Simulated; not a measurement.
Rows from a G0W0 calculation on ZnGaAsSe (zincblende [110] superlattice) (Pmn2_1) (G0W0 on LDA, plane waves, PAW; PAW set soft_1; 4×4×2 mesh, 85 empty bands, screening to 36 eV, PAW set soft_1 files), in eV. Spin-orbit coupling is left out.

The structure was built from a prototype and need not be the compound's stable phase.

```tsv
row	k	band	start	Σx	Σc at the solution	Vxc
A	Γ	c2	9.365	-7.224	-3.560	-11.322
B	Γ	v2	7.456	-19.210	2.159	-17.258
C	Γ	v1	7.569	-18.543	2.027	-16.788
D	Γ	c1	8.350	-11.019	-3.192	-15.629
```

Q: Work out each quasiparticle level and how far it moved.

The quasiparticle equation reads E = start + Σx + Σc(E) − Vxc.

```tsv
row	E (eV)	shift (eV)
A	9.903	+0.538
B	7.662	+0.206
C	7.840	+0.272
D	9.768	+1.418
```

The gap over the computed points goes from 0.78 eV to 1.93 eV.

Limits: not at the basis limit; no spin-orbit coupling; coarse k mesh.

Cost of the run (G0W0, LDA, ZnGaAsSe, 8 atoms, k-mesh 4×4×2, cutoff 420 eV, 85 empty bands, screening cutoff 36 eV, contour deformation): 82 s of wall time on 4 threads of Arm Neoverse V1, shared host.

[Paths, hosts, dates, memory and timing lines, banners, echoed tables and standing remarks are left out of the program output.]

[Logs are printed without paths, hosts, clocks, repeated set-up lines and the standing remarks that a program may print on its own settings, such as how far it seeks lower states.]

[Runs of the session that timed out or met a known fault of the program may be left out.]

[Cells called generated may have been cut or substituted from an entry of the Crystallography Open Database or the Materials Project.]

[Hosts, paths, dates, database ids (printed as entryN), source tags and the programs' standing remarks are cut or masked in the printed files.]
